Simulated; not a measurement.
## Slab bands of Au(111)-(√3×√3)R30°-Te surface alloy

Wanted: the bands of Au(111)-(√3×√3)R30°-Te surface alloy, and its levels against the vacuum.

Program: an electronic-structure code. Level of theory: plane-wave DFT, PBE, built-in PAW, in the first sound run; inputs show where later runs differ. Results are calculated unless marked as measured.

### 1. The starting structure

The cell holds 15 atoms: 14 Au and 1 Te. Its edges and angles: a = 4.997 Å, b = 4.997 Å, c = 28.022 Å, α = 90.0°, β = 90.0°, γ = 60.0°. Vacuum lies along c.

As a file:

```cif
data_structure
_symmetry_space_group_name_H-M 'P 1'
_symmetry_Int_Tables_number 1
_cell_length_a 4.9970
_cell_length_b 4.9970
_cell_length_c 28.0224
_cell_angle_alpha 90.000
_cell_angle_beta 90.000
_cell_angle_gamma 60.000
_cell_volume 605.96
loop_
_atom_site_label
_atom_site_type_symbol
_atom_site_fract_x
_atom_site_fract_y
_atom_site_fract_z
_atom_site_occupancy
Au1 Au 0.00000 0.33333 0.32117 1
Au2 Au 0.33333 0.66667 0.32117 1
Au3 Au 0.66667 0.00000 0.32117 1
Au4 Au 0.00000 0.00000 0.40523 1
Au5 Au 0.33333 0.33333 0.40523 1
Au6 Au 0.66667 0.66667 0.40523 1
Au7 Au 0.00000 0.66667 0.48929 1
Au8 Au 0.33333 0.00000 0.48929 1
Au9 Au 0.66667 0.33333 0.48929 1
Au10 Au 0.00000 0.33333 0.57336 1
Au11 Au 0.33333 0.66667 0.57336 1
Au12 Au 0.66667 0.00000 0.57336 1
Au13 Au 0.00000 0.00000 0.65742 1
Au14 Au 0.33333 0.33333 0.65742 1
Te15 Te 0.66667 0.66667 0.67883 1
```

### 2. Relaxation

The structure is relaxed first, because levels and dipoles at a surface follow the positions of the outer atoms.

input.yaml

```yaml
crystal:
  lattice:
    - [4.9969590753, 0.0, 0.0]
    - [2.4984795376, 4.3274935009, 0.0]
    - [0.0, 0.0, 28.0223563932]
  atoms:
    - { symbol: Au, position: [0.0, 0.33333333, 0.3211721339] }
    - { symbol: Au, position: [0.33333333, 0.66666667, 0.3211721339] }
    - { symbol: Au, position: [0.66666667, 0.0, 0.3211721339] }
    - { symbol: Au, position: [0.0, 0.0, 0.4052331981] }
    - { symbol: Au, position: [0.33333333, 0.33333333, 0.4052331981] }
    - { symbol: Au, position: [0.66666667, 0.66666667, 0.4052331981] }
    - { symbol: Au, position: [0.0, 0.66666667, 0.4892942622] }
    - { symbol: Au, position: [0.33333333, 0.0, 0.4892942622] }
    - { symbol: Au, position: [0.66666667, 0.33333333, 0.4892942622] }
    - { symbol: Au, position: [0.0, 0.33333333, 0.5733553263] }
    - { symbol: Au, position: [0.33333333, 0.66666667, 0.5733553263] }
    - { symbol: Au, position: [0.66666667, 0.0, 0.5733553263] }
    - { symbol: Au, position: [0.0, 0.0, 0.6574163905] }
    - { symbol: Au, position: [0.33333333, 0.33333333, 0.6574163905] }
    - { symbol: Te, position: [0.66666667, 0.66666667, 0.6788278661] }
kpoints:
  mp_grid: { grid: [12, 12, 1] }
hamiltonian:
  xc: pbe
scf:
  occupations: { method: fermi_dirac, width: 0.1 }
  convergence: { dr2_threshold: 1.0e-08 }
efield:
  axis: 3
  dipole_correction: true
  ramp_position: 0.97
  ramp_width: 0.06
relax:
  f_tol: 0.01
  max_steps: 60
  constraints: [{ sites: [0, 1, 2, 3, 4, 5] }]
output:
  write_potential: true
  write_density: true
  volumetric_format: npy
```

The run is started by

```bash
> dft run input.yaml --threads 4 --pin off --max-ram 12288MiB --backend cpu --events-out ev --progress --plain --runs-dir out
```

Numbers of over 12 decimals in the logs are rounded to 6 here.

Output:

```text
Engine: dft, aarch64-unknown-linux-gnu
Pseudopotentials: kind: paw
Pseudopotential: Au, paw, valence charge 19, recommended cutoff 420 eV (normal), Au.paw
Pseudopotential: Te, paw, valence charge 16, recommended cutoff 420 eV (normal), Te.paw
Functional definition: PBE
  parameter kappa = 0.804
  parameter beta = 0.066725
  exchange = pbe_x(kappa = kappa, mu = beta*pi^2/3)
  correlation = pbe_c(beta = beta)
Crystal: 15 atoms, lattice volume = 605.964 Å³
Basis set: ecut = 420 eV, 11883 PW (Γ), exchange–correlation on 72×72×384 points (8 copies of the dense FFT grid, shifted against one another)
Bands: 170, of which v1, the nominal top of the filled ones, is band 141 counted from 1 (140 counted from 0)
Symmetry: 6 space group operations
Space group: P31m (ITA 157), of the structure as read, at distance tolerance 8.5e-5 Å
k-points: 19 of 144 (time reversal used)
Non-local potential: Au, projectors of the file, l = 0: 3, l = 1: 2, l = 2: 2, l = 3: 1
Non-local potential: Te, projectors of the file, l = 0: 2, l = 1: 2, l = 2: 2, l = 3: 2
PAW form: soft (Blöchl's): semilocal exchange-correlation on the pseudo side does not see the compensation charge
PAW one-centre angular grid: Au, 590 points (default); XC on 64 Gauss nodes
PAW one-centre angular grid: Te, 590 points (default); XC on 64 Gauss nodes
Initial density: superposition of atomic densities (neutral atoms: chi_scale 0, normalization atom), corrected by the library's trained network
Initial wavefunctions: pseudopotential atomic-orbital guess
Functional: x = pbe(κ = 0.804, μ = 0.219515), c = pbe(β = 0.066725)
SCF iter   1: F=—  HF=-191068.648659 eV  |F-HF|=—  |Δ(HF+E_count)|=         —  Δρ=2.89e-3  dr2=1.41e0  ethr=1.77e-3  p=0.001 e·Å  D=4.06e-4 V/Å  ΔV_dip=-0.01 eV  dr2_dipole=4.26e-1  V_vac-E_F(+/−)=4.60/4.61 eV  ⟨swp⟩=7.1  Hψ=13006  notcnv=0  defer=231
efield: sawtooth ramp at fractional position 0.9700 (set: `efield.ramp_position`, or a place that a band, a saddle search or an elastic batch's reference lends), width 0.0600; the density the first Hamiltonian is built on has a dipole p = 0.001 e·Å; the dipole correction subtracts the counter field D = 4.06e-4 V/Å, which shifts the + side's vacuum level by -0.01 eV against the − side's; the planar-averaged density in the ramp window peaks in size at 7.7e-6 e/Å³
preconditioner: auto → LDOS  [metal: Δε(μ)=0.036 eV  Ē_g=9.139 eV  σ=0.100 eV  W_gap=0.09  n_scr=122 (ndim 8)  ℏωp=19.1 eV  f_vac=0.530  D(μ)=5.99/eV (n_scr^D=10)  β→1.0]
SCF iter   2: F=—  HF=-191068.618422 eV  |F-HF|=—  |Δ(HF+E_count)|=   3.02e-2  Δρ=1.51e-3  dr2=3.59e-2  ethr=5.01e-4  p=0.044 e·Å  D=1.30e-2 V/Å  ΔV_dip=-0.36 eV  dr2_dipole=7.51e-5  V_vac-E_F(+/−)=4.80/5.17 eV  ⟨swp⟩=1.7  Hψ=3769  notcnv=0  defer=319
SCF iter   3: F=—  HF=-191068.621857 eV  |F-HF|=—  |Δ(HF+E_count)|=   3.44e-3  Δρ=8.32e-4  dr2=1.24e-2  ethr=1.27e-5  p=0.038 e·Å  D=1.14e-2 V/Å  ΔV_dip=-0.32 eV  dr2_dipole=3.99e-5  V_vac-E_F(+/−)=4.78/5.10 eV  ⟨swp⟩=3.7  Hψ=7373  notcnv=0  defer=319
SCF iter   4: F=—  HF=-191068.619583 eV  |F-HF|=—  |Δ(HF+E_count)|=   2.27e-3  Δρ=1.53e-4  dr2=3.92e-4  ethr=4.39e-6  p=0.042 e·Å  D=1.25e-2 V/Å  ΔV_dip=-0.35 eV  dr2_dipole=4.54e-7  V_vac-E_F(+/−)=4.79/5.14 eV  ⟨swp⟩=2.1  Hψ=4414  notcnv=0  defer=319
SCF iter   5: F=—  HF=-191068.619572 eV  |F-HF|=—  |Δ(HF+E_count)|=   1.04e-5  Δρ=5.09e-5  dr2=2.50e-5  ethr=1.39e-7  p=0.042 e·Å  D=1.27e-2 V/Å  ΔV_dip=-0.36 eV  dr2_dipole=2.26e-7  V_vac-E_F(+/−)=4.79/5.15 eV  ⟨swp⟩=2.1  Hψ=4490  notcnv=0  defer=319
SCF iter   6: F=—  HF=-191068.619498 eV  |F-HF|=—  |Δ(HF+E_count)|=   7.40e-5  Δρ=2.44e-5  dr2=9.13e-6  ethr=8.86e-9  p=0.043 e·Å  D=1.28e-2 V/Å  ΔV_dip=-0.36 eV  dr2_dipole=7.12e-9  V_vac-E_F(+/−)=4.79/5.15 eV  ⟨swp⟩=2.3  Hψ=4958  notcnv=0  defer=319
SCF iter   7: F=—  HF=-191068.619699 eV  |F-HF|=—  |Δ(HF+E_count)|=   2.00e-4  Δρ=6.74e-6  dr2=9.03e-7  ethr=3.24e-9  p=0.043 e·Å  D=1.29e-2 V/Å  ΔV_dip=-0.36 eV  dr2_dipole=6.94e-9  V_vac-E_F(+/−)=4.79/5.15 eV  ⟨swp⟩=2.0  Hψ=4566  notcnv=0  defer=313
SCF iter   8: F=—  HF=-191068.619699 eV  |F-HF|=—  |Δ(HF+E_count)|=   1.69e-7  Δρ=2.43e-6  dr2=7.84e-8  ethr=3.20e-10  p=0.043 e·Å  D=1.29e-2 V/Å  ΔV_dip=-0.36 eV  dr2_dipole=5.17e-12  V_vac-E_F(+/−)=4.79/5.16 eV  ⟨swp⟩=2.1  Hψ=4551  notcnv=0  defer=313
SCF iter   9: F=-191068.619699 eV  HF=-191068.619699 eV  |F-HF|=1.43e-8  |Δ(HF+E_count)|=   2.49e-8  Δρ=7.02e-7  dr2=5.70e-9  ethr=3.55e-12  p=0.043 e·Å  D=1.29e-2 V/Å  ΔV_dip=-0.36 eV  dr2_dipole=3.78e-12  V_vac-E_F(+/−)=4.79/5.16 eV  ⟨swp⟩=10.7  Hψ=22722  notcnv=0
SCF 1 converged in 9 iterations: F = -191068.619699 eV  dr2 = 5.70e-9
  greatest PAW one-centre occupation: 1.000 electrons in one spin orbital (limit 2), on the Au atom at site 8 (counted from 0), in its partial waves of l = 0
relax step   1: F+E_penalty+E_count = -191068.61969888 eV  Δ(F+E_penalty+E_count) = +0.000e0 eV  max|allowed force component| = 4.319e-1 eV/Å  Δτ_max = 0.0000 Å  (9 SCF iters, accepted)
Initial density: handed on by an earlier stage of this run
Initial wavefunctions: those handed on with the density
iter 1 solved again at ethr=2.82e-5 eV; its pass at ethr=3.10e-3 eV (dr2=7.95e-2 eV) is discarded
SCF iter   1: F=—  HF=-191068.775798 eV  |F-HF|=—  |Δ(HF+E_count)|=         —  Δρ=3.51e-3  dr2=8.99e-2  ethr=2.82e-5  p=0.043 e·Å  D=1.29e-2 V/Å  ΔV_dip=-0.36 eV  dr2_dipole=4.37e-3  V_vac-E_F(+/−)=4.82/5.18 eV  ⟨swp⟩=2.1  Hψ=12853  notcnv=0  defer=319
efield: sawtooth ramp at fractional position 0.9700 (set: `efield.ramp_position`, or a place that a band, a saddle search or an elastic batch's reference lends), width 0.0600; the density the first Hamiltonian is built on has a dipole p = 0.043 e·Å; the dipole correction subtracts the counter field D = 1.29e-2 V/Å, which shifts the + side's vacuum level by -0.36 eV against the − side's; the planar-averaged density in the ramp window peaks in size at 1.7e-5 e/Å³
preconditioner: auto → LDOS  [metal: Δε(μ)=0.077 eV  Ē_g=9.157 eV  σ=0.100 eV  W_gap=0.19  n_scr=122 (ndim 8)  ℏωp=19.1 eV  f_vac=0.525  D(μ)=5.89/eV (n_scr^D=10)  β→1.0]
SCF iter   2: F=—  HF=-191068.778842 eV  |F-HF|=—  |Δ(HF+E_count)|=   3.04e-3  Δρ=2.38e-3  dr2=1.22e-1  ethr=2.82e-5  p=0.048 e·Å  D=1.43e-2 V/Å  ΔV_dip=-0.40 eV  dr2_dipole=2.74e-2  V_vac-E_F(+/−)=4.77/5.17 eV  ⟨swp⟩=2.2  Hψ=5459  notcnv=0  defer=319
[...]
relax step   4: F+E_penalty+E_count = -191068.87372510 eV  Δ(F+E_penalty+E_count) = -3.443e-2 eV  max|allowed force component| = 7.096e-2 eV/Å  Δτ_max = 0.2000 Å  (9 SCF iters, accepted)
[...]
relax step   5: F+E_penalty+E_count = -191068.88461637 eV  Δ(F+E_penalty+E_count) = -1.089e-2 eV  max|allowed force component| = 3.926e-2 eV/Å  Δτ_max = 0.0686 Å  (9 SCF iters, accepted)
SCF iter   1: F=—  HF=-191068.885531 eV  |F-HF|=—  |Δ(HF+E_count)|=         —  Δρ=4.30e-4  dr2=1.54e-3  ethr=5.40e-6  p=0.032 e·Å  D=9.69e-3 V/Å  ΔV_dip=-0.27 eV  dr2_dipole=2.09e-4  V_vac-E_F(+/−)=4.91/5.18 eV  ⟨swp⟩=3.0  Hψ=6874  notcnv=0  defer=327
efield: sawtooth ramp at fractional position 0.9700 (set: `efield.ramp_position`, or a place that a band, a saddle search or an elastic batch's reference lends), width 0.0600; the density the first Hamiltonian is built on has a dipole p = 0.032 e·Å; the dipole correction subtracts the counter field D = 9.69e-3 V/Å, which shifts the + side's vacuum level by -0.27 eV against the − side's; the planar-averaged density in the ramp window peaks in size at 1.3e-5 e/Å³
preconditioner: auto → LDOS  [metal: Δε(μ)=0.021 eV  Ē_g=9.018 eV  σ=0.100 eV  W_gap=0.05  n_scr=122 (ndim 8)  ℏωp=19.1 eV  f_vac=0.513  D(μ)=5.75/eV (n_scr^D=10)  β→1.0]
SCF iter   2: F=—  HF=-191068.885603 eV  |F-HF|=—  |Δ(HF+E_count)|=   7.20e-5  Δρ=3.10e-4  dr2=1.91e-3  ethr=5.45e-7  p=0.034 e·Å  D=1.01e-2 V/Å  ΔV_dip=-0.28 eV  dr2_dipole=3.88e-4  V_vac-E_F(+/−)=4.90/5.18 eV  ⟨swp⟩=2.8  Hψ=6262  notcnv=0  defer=327
SCF iter   3: F=—  HF=-191068.885254 eV  |F-HF|=—  |Δ(HF+E_count)|=   3.49e-4  Δρ=4.69e-5  dr2=2.16e-5  ethr=5.45e-7  p=0.033 e·Å  D=9.79e-3 V/Å  ΔV_dip=-0.27 eV  dr2_dipole=4.00e-6  V_vac-E_F(+/−)=4.91/5.18 eV  ⟨swp⟩=2.1  Hψ=4966  notcnv=0  defer=327
SCF iter   4: F=—  HF=-191068.885408 eV  |F-HF|=—  |Δ(HF+E_count)|=   1.54e-4  Δρ=2.42e-5  dr2=8.97e-6  ethr=7.68e-9  p=0.033 e·Å  D=9.80e-3 V/Å  ΔV_dip=-0.27 eV  dr2_dipole=7.42e-7  V_vac-E_F(+/−)=4.91/5.18 eV  ⟨swp⟩=3.0  Hψ=6229  notcnv=0  defer=327
SCF iter   5: F=—  HF=-191068.885407 eV  |F-HF|=—  |Δ(HF+E_count)|=   1.62e-6  Δρ=4.91e-6  dr2=3.03e-7  ethr=3.18e-9  p=0.033 e·Å  D=9.78e-3 V/Å  ΔV_dip=-0.27 eV  dr2_dipole=1.72e-8  V_vac-E_F(+/−)=4.91/5.18 eV  ⟨swp⟩=2.1  Hψ=4688  notcnv=0  defer=327
SCF iter   6: F=—  HF=-191068.885407 eV  |F-HF|=—  |Δ(HF+E_count)|=   5.51e-8  Δρ=1.66e-6  dr2=1.68e-8  ethr=1.07e-10  p=0.033 e·Å  D=9.78e-3 V/Å  ΔV_dip=-0.27 eV  dr2_dipole=2.90e-10  V_vac-E_F(+/−)=4.91/5.18 eV  ⟨swp⟩=2.7  Hψ=4891  notcnv=0  defer=327
SCF iter   7: F=-191068.885407 eV  HF=-191068.885407 eV  |F-HF|=1.75e-8  |Δ(HF+E_count)|=   5.16e-8  Δρ=7.06e-7  dr2=3.15e-9  ethr=3.55e-12  p=0.033 e·Å  D=9.78e-3 V/Å  ΔV_dip=-0.27 eV  dr2_dipole=2.81e-10  V_vac-E_F(+/−)=4.91/5.18 eV  ⟨swp⟩=9.9  Hψ=20938  notcnv=0
SCF 6 converged in 7 iterations: F = -191068.885407 eV  dr2 = 3.15e-9
relax step   6: F+E_penalty+E_count = -191068.88540675 eV  Δ(F+E_penalty+E_count) = -7.904e-4 eV  max|allowed force component| = 3.108e-3 eV/Å  Δτ_max = 0.0209 Å  (7 SCF iters, accepted)
NSCF: frozen V_eff on 19 k-points
the band table was solved once a step of the walk had ended and its energy, with any forces and stress, was formed, with the checks that follow a solve (16358 applications of the Hamiltonian). They found nothing against the state; the energy, forces and stress were not computed again (output.eigenvalues in the input reference)
WARN: The output density's exchange-correlation potential varies sharply where the density is thin. Do not read a vacuum level from v_tot or v_xc, or from such a field of the output density. On a cell that repeats whose density bears no net charge and no dipole along the vacuum's axis use v_es (v_loc + v_h of the components); under efield.dipole_correction with no amplitude use v_es + v_field, which holds any externa [...]
SCF converged after 7 iterations
Free energy (F): -191068.885407 eV
Harris-Foulkes:  -191068.885407 eV  (|F-HF|=1.75e-8)
Internal energy: -191068.701886 eV  (E = F + TS)
E sigma→0 (E₀):  -191068.793646 eV
Entropy (-TS):   -0.183521 eV (-12.235 meV/atom)
Fermi energy:    5.791929 eV
Dipole field:    D = 0.009791 V/Å  (p = 0.032789 e·Å, saw-weighted, corrected)
Work function:   Φ+ = 4.9057 eV   Φ− = 5.1801 eV
Levels:          The Fermi level and band energies are counted from a zero that moves with the ramp; work functions are not
--- Per-component energies (eV) ---
  E_band       = -7085.178668
  E_kinetic    = 8639.684399
  E_local      = -519473.380832  (includes V_loc(G=0)·N_el)
  E_nonlocal   = 730.946405
  E_hartree    = 256204.764673
  E_xc         = -3309.403489
  E_vxc        = -3947.491348  (∫ρ·V_xc dr)
  E_paw        = -140558.043324  (= ΣΔE_a)
  E_vpaw       = -5444.963467  (= ΣTr[D̂ρ^β])
  E_aug_tail   = 0.020041  (compensation charges beyond the density's cutoff)
  E_efield     = 0.000161  (sawtooth field / dipole correction)
  E_vefield    = 0.484614  (∫n·V_field dr)
  E_ewald      = 206696.710081
  E_smearing   = -0.183521  (= −TS)
  E_closure    = 0.000000  (closes the sum)
  Σ components = -191068.885407   (vs F -191068.885407, Δ=0.00e0)
--- Forces (eV/Å), atoms counted from 1 ---
  atom   1  Au     0.00136567    -0.00236540    -0.48186266
  atom   2  Au    -0.00273133    -0.00000000    -0.48186266
  atom   3  Au     0.00136567     0.00236540    -0.48186266
  atom   4  Au     0.00000000    -0.00000000     0.50665315
  atom   5  Au    -0.00000000    -0.00000000     0.50665315
  atom   6  Au    -0.00000000    -0.00000000     0.42768742
  atom   7  Au     0.00293366     0.00000000    -0.00165686
  atom   8  Au    -0.00146683     0.00254062    -0.00165686
  atom   9  Au    -0.00146683    -0.00254062    -0.00165686
  atom  10  Au    -0.00088453     0.00153205     0.00310775
  atom  11  Au     0.00176906     0.00000000     0.00310775
  atom  12  Au    -0.00088453    -0.00153205     0.00310775
  atom  13  Au     0.00000000     0.00000000    -0.00055511
  atom  14  Au    -0.00000000    -0.00000000    -0.00055511
  atom  15  Te    -0.00000000     0.00000000     0.00134380
  max |Σ_I F_I| component: 7.98e-6 eV/Å
--- Band table (eV; the first three rows and the last of 19) ---
  k-point 0: bands = [... 137 lower, 5.1772, 6.1312, 6.1312, 6.5594, 8.3606, 8.3606, 8.6635, 8.7553, ... 25 higher]
  k-point 1: bands = [... 137 lower, 5.3029, 5.9234, 5.9671, 6.7924, 7.6747, 8.0167, 8.2569, 8.4045, ... 25 higher]
  k-point 2: bands = [... 137 lower, 5.5123, 5.5805, 5.9642, 6.7072, 6.9491, 7.5153, 7.8683, 7.9341, ... 25 higher]
  k-point 18: bands = [... 137 lower, 3.8574, 3.8615, 3.8615, 4.3066, 5.2010, 5.2010, 5.4011, 7.0052, ... 25 higher]
--- Relaxed structure (6 steps of the walk, 6 accepted, 0 SCFs on fresh bases) ---
  F+E_penalty+E_count = -191068.88540675 eV   max|allowed force component| = 3.108e-3 eV/Å
  atoms:
    - { symbol: Au, position: [1.6666666935449825e-9, 0.333333, 0.3211721339] }
    - { symbol: Au, position: [0.333333, 0.666667, 0.3211721339] }
    - { symbol: Au, position: [0.666667, 1.666666673807684e-9, 0.3211721339] }
    - { symbol: Au, position: [0.0, 0.0, 0.405233] }
    - { symbol: Au, position: [0.333333, 0.333333, 0.405233] }
    - { symbol: Au, position: [0.666667, 0.666667, 0.405233] }
    - { symbol: Au, position: [-0.00154488, 0.666667, 0.492425] }
    - { symbol: Au, position: [0.334878, -0.00154488, 0.492425] }
    - { symbol: Au, position: [0.666667, 0.334878, 0.492425] }
    - { symbol: Au, position: [-0.00130002, 0.334633, 0.580580] }
    - { symbol: Au, position: [0.334633, 0.666667, 0.580580] }
    - { symbol: Au, position: [0.666667, -0.00130002, 0.580580] }
    - { symbol: Au, position: [1.406022714639548e-18, -2.8120454292509464e-18, 0.669151] }
    - { symbol: Au, position: [0.333333, 0.333333, 0.669151] }
    - { symbol: Te, position: [0.666667, 0.666667, 0.702547] }
```

Run time: 4.6 min. Hardware: 4 threads of Arm Neoverse V2, shared host; peak memory 2.8 GiB.

The steps of the relaxation:

```
step  energy less that of the first step (eV)  largest force component (eV/Å)
   1                                   0.0000                          0.4319
   2                                  -0.1386                          0.3347
   3                                  -0.2196                          0.2439
   4                                  -0.2540                          0.0710
   5                                  -0.2649                          0.0393
   6                                  -0.2657                          0.0031
```

Forces are held to the 6 operations that the run works with; a distortion that breaks them can't arise in this run.

The atoms that moved most (Å):

```csv
atom,dx,dy,dz,length
Te15,0.000,0.000,0.665,0.665
Au14,0.000,0.000,0.329,0.329
Au13,0.000,0.000,0.329,0.329
Au11,0.006,0.000,0.202,0.203
Au12,-0.003,-0.006,0.202,0.203
Au10,-0.003,0.006,0.202,0.203
Au8,0.004,-0.007,0.088,0.088
Au7,-0.008,0.000,0.088,0.088
```

This step gave:

| Quantity | Value |
| --- | --- |
| energy at zero smearing | -191068.7936 eV |
| work function, upper face | 4.906 eV |
| work function, lower face | 5.180 eV |
| dipole along the normal | 0.03279 e·Å |
| step between the vacuum levels | -0.2744 eV |

The relaxation took 6 steps and lowered the energy by 0.27 eV; the largest force on the free atoms ends at 0.0031 eV/Å.

The work function of the upper face is 4.91 eV.

[end of part 1 of 3]

[Logs are printed without paths, hosts, clocks, repeated set-up lines and the standing remarks that a program may print on its own settings, such as how far it seeks lower states.]

[Hosts, paths, dates, database ids (printed as entryN), source tags and the programs' standing remarks are cut or masked in the printed files.]

[Maps of the electrostatic potential energy from the program leave out the sawtooth potential of an applied field or a dipole correction, so their vacuum need not be flat; planar profiles and work functions include it.]
